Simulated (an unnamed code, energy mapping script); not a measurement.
# MnSe in the NiAs structure: exchange couplings from total energies, part 2 of 2

How strongly do the moments of MnSe in the NiAs structure couple under r²SCAN? The plan is to run several orders and fit a Heisenberg model.

r²SCAN; plane waves, collinear spin, no spin–orbit coupling.

So far. Step 2 (Order 1: parallel, cell A of 4 atoms): The run ends ferromagnetic. Step 3 (Compensated +− start in cell A (4 atoms)): The run ends antiferromagnetic, 131.94 meV a magnetic atom below the parallel order of its cell.

In doubt: warnings of the run leave room for a lower electronic state (steps 4, 5), so energies may not be the lowest and differences between runs may mislead.

**4. Parallel start in cell B (8 atoms)**

A new cell needs its own zero of energy.

The input, input.yaml:

```yaml
crystal:
  lattice:
    - [-3.918036752, 2.9566e-05, 0.0]
    - [0.0, 0.0, -6.491228561]
    - [-5.121e-05, -6.78623872, 0.0]
  atoms:
    - { symbol: Mn, position: [0.5, 0.0, 0.5], spin: 4.5 }
    - { symbol: Mn, position: [0.0, 0.0, 0.0], spin: 4.5 }
    - { symbol: Mn, position: [0.5, 0.5, 0.5], spin: 4.5 }
    - { symbol: Mn, position: [0.0, 0.5, 0.0], spin: 4.5 }
    - { symbol: Se, position: [0.500000001, 0.75, 0.166666666] }
    - { symbol: Se, position: [0.0, 0.75, 0.666666666] }
    - { symbol: Se, position: [0.0, 0.25, 0.333333334] }
    - { symbol: Se, position: [0.499999999, 0.25, 0.833333334] }
magnetization:
  spin_polarized: true
kpoints:
  mp_grid: { grid: [5, 3, 3] }
hamiltonian:
  xc: r2scan
scf:
  occupations: { method: fermi_dirac, width: 0.05 }
output:
  eigenvalues: true
```

Launch:

```console
$ dft run input.yaml --threads 4 --pin off --max-ram 8192MiB --backend cpu --events-out ev --progress --plain --runs-dir out
```

Numbers of over 12 decimals in the logs are rounded to 6 here.

Log:

```text
[...]
Crystal: 8 atoms, lattice volume = 172.594 Å³
Basis set: ecut = 500 eV, 4397 PW (Γ), exchange–correlation on 120×192×200 points (64 copies of the dense FFT grid, shifted against one another)
Bands: 86, of which v1, the nominal top of the filled ones, is band 62 counted from 1 (61 counted from 0)
Symmetry: 16 space group operations
[...]
k-points: 12 of 45
[...]
k-point 0 ↑: bands = [... 58 lower, 6.2752, 6.2755, 6.3581, 6.4621, 6.8890, 6.8911, 6.9231, 8.3871, ... 20 higher]
  k-point 1 ↑: bands = [... 58 lower, 6.2597, 6.2675, 6.5816, 6.7849, 6.9021, 7.1487, 7.3020, 7.4032, ... 20 higher]
  k-point 2 ↑: bands = [... 58 lower, 6.1980, 6.2362, 6.4262, 6.4452, 6.7000, 6.9751, 7.7825, 7.7942, ... 20 higher]
  k-point 11 ↓: bands = [... 58 lower, 11.9736, 11.9823, 12.0234, 12.0387, 12.1694, 12.1770, 12.2361, 12.2773, ... 20 higher]
[key lines of the parts left out:]
SCF converged after 18 iterations
Magnetization: 19.9959 μB (71.9980 up, 52.0020 down)
Free energy (F): -37535.118016 eV
Fermi energy:    10.057772 eV
```

Run time: 19 s. Hardware: 4 threads of Arm Neoverse V2, shared host; peak memory 1.2 GiB.

The run ends ferromagnetic. For each magnetic atom its energy differs from the parallel run of the first cell by 0.29 meV, an error that one common reference would have brought in.

**5. Compensated +−+− start in cell B (8 atoms)**

This order reverses 0 of the 2 neighbours at 3.25 Å and 4 of the 6 neighbours at 3.92 Å, counted for an average magnetic atom.

input.yaml, the sections that differ from step 4:

```yaml
crystal:
  lattice:
    - [-3.918036752, 2.9566e-05, 0.0]
    - [0.0, 0.0, -6.491228561]
    - [-5.121e-05, -6.78623872, 0.0]
  atoms:
    - { symbol: Mn, position: [0.5, 0.0, 0.5], spin: 4.5 }
    - { symbol: Mn, position: [0.0, 0.0, 0.0], spin: -4.5 }
    - { symbol: Mn, position: [0.5, 0.5, 0.5], spin: 4.5 }
    - { symbol: Mn, position: [0.0, 0.5, 0.0], spin: -4.5 }
    - { symbol: Se, position: [0.500000001, 0.75, 0.166666666] }
    - { symbol: Se, position: [0.0, 0.75, 0.666666666] }
    - { symbol: Se, position: [0.0, 0.25, 0.333333334] }
    - { symbol: Se, position: [0.499999999, 0.25, 0.833333334] }
# magnetization, kpoints, hamiltonian, scf, output: as in step 4
```

Log:

```text
[...]
Crystal: 8 atoms, lattice volume = 172.594 Å³
Basis set: ecut = 500 eV, 4397 PW (Γ), exchange–correlation on 120×192×200 points (64 copies of the dense FFT grid, shifted against one another)
Bands: 86, of which v1, the nominal top of the filled ones, is band 62 counted from 1 (61 counted from 0)
Symmetry: 8 space group operations
[...]
k-points: 12 of 45
[...]
k-point 0 ↑: bands = [... 58 lower, 8.5421, 8.5531, 8.7122, 9.5571, 10.4615, 11.2119, 11.4889, 11.5634, ... 20 higher]
  k-point 1 ↑: bands = [... 58 lower, 8.1498, 8.2658, 8.9643, 9.7999, 10.4539, 11.4562, 11.4766, 11.7795, ... 20 higher]
  k-point 2 ↑: bands = [... 58 lower, 8.6328, 8.9099, 9.0207, 9.2165, 10.8265, 11.4083, 11.4776, 11.8445, ... 20 higher]
  k-point 11 ↓: bands = [... 58 lower, 7.8640, 8.4097, 8.4480, 8.8892, 11.2088, 11.4055, 11.5928, 11.7912, ... 20 higher]
[key lines of the parts left out:]
SCF converged after 14 iterations
Magnetization: 0.0000 μB (62.0000 up, 62.0000 down)
Free energy (F): -37535.379659 eV
Fermi energy:    10.118033 eV
```

Run time: 11 s. Hardware: 4 threads; peak memory 1.2 GiB; 42 s of CPU time.

The run ends antiferromagnetic, 65.53 meV a magnetic atom below the parallel order of its cell.

**6. From energies to couplings**

Each energy difference is a sum of couplings weighted by the pairs that the order reverses. A few near shells are fitted to the differences by least squares. Energies are those extrapolated to zero occupation width, not the free energies F.

The orders side by side; each is measured from the parallel order in the same cell and on the same mesh:

```csv
order,atoms,energy (meV a magnetic atom),moments (μB),moments kept as typed,"opposed neighbours at 3.25, 3.92 Å"
parallel in cell A,4,0.00,4.55,yes,"0, 0"
compensated +− in cell A,4,-131.94,4.44,yes,"2, 0"
parallel in cell B,8,0.00,4.55,yes,"0, 0"
compensated +−+− in cell B,8,-65.53,4.47,yes,"0, 4"
```

The Heisenberg fit (each pair counts twice, positive J is ferromagnetic):

```
 pair  distance (Å)  neighbours  J (meV)
Mn–Mn          3.25           2    -33.0
Mn–Mn          3.92           6    -8.19
```

These orders cannot tell some unfitted shells from fitted ones: the value at 3.25 Å holds J(3.25) + 6 J(5.09) and the value at 3.92 Å holds J(3.92) + 2 J(5.09) + J(6.79); other unfitted shells add to the values wholly or in part. No temperature is drawn.

**7. Comparison**

The first set of orders, under PBE+U (4 eV), took 87 s of CPU time summed over its finished orders (seed run apart), these 2.6 min.

```
        quantity  this set  first set
J at 3.25 Å, meV     -33.0      -18.4
J at 3.92 Å, meV     -8.19      -3.69
```

The coupling that led in the first set goes from -18.4 to -33.0 meV.

**8. Summary of results**

```yaml
lowest_order_tried: compensated +− in cell A
largest_fitted_value_a_combination_of_shells_mn_mn_at_3p25_a: -33.0 meV
```

Of the orders tried, MnSe in the NiAs structure prefers the order “compensated +− in cell A” under r²SCAN, with 2 of 2 neighbours at 3.25 Å and 0 of 6 neighbours at 3.92 Å opposed. Orders that were not tried, spirals among them, may lie lower. The coupling at 3.25 Å is 1.8 times that of the first set, at 1.8 times the CPU time. The largest fitted value is -33 meV, at 3.25 Å. It is a combination of shells that these orders cannot split, so neither its size nor its sign can be laid on that pair alone. The orders also reverse pairs at 5.09 Å, which are not fitted, so the fitted values hold their part too. No fitted order reverses the pairs at 6.49 Å, so their coupling is unknown and is set to zero in the model. 2 energy differences fix 2 couplings with none to spare, so the fit tests nothing. In the fitted orders moments change by up to 2.6 % against the parallel run of the same cell, so their size stays put. With a near shell that the orders cannot separate, no temperature is given. The cell was built from a prototype and relaxed; a distortion that needs a larger cell, or another structure that the compound may prefer, is not captured.

[Logs and program files are shortened in this print: banners, set-up blocks, solver, clock and traceback lines can be left out without a mark of their own.]

[Logs are printed without paths, hosts, clocks, repeated set-up lines and the standing remarks that a program may print on its own settings, such as how far it seeks lower states.]

[Hosts, paths, dates, database ids (printed as entryN), source tags and the programs' standing remarks are cut or masked in the printed files.]

[Where a cell is said to come from a database of computed structures, the database is the Materials Project.]
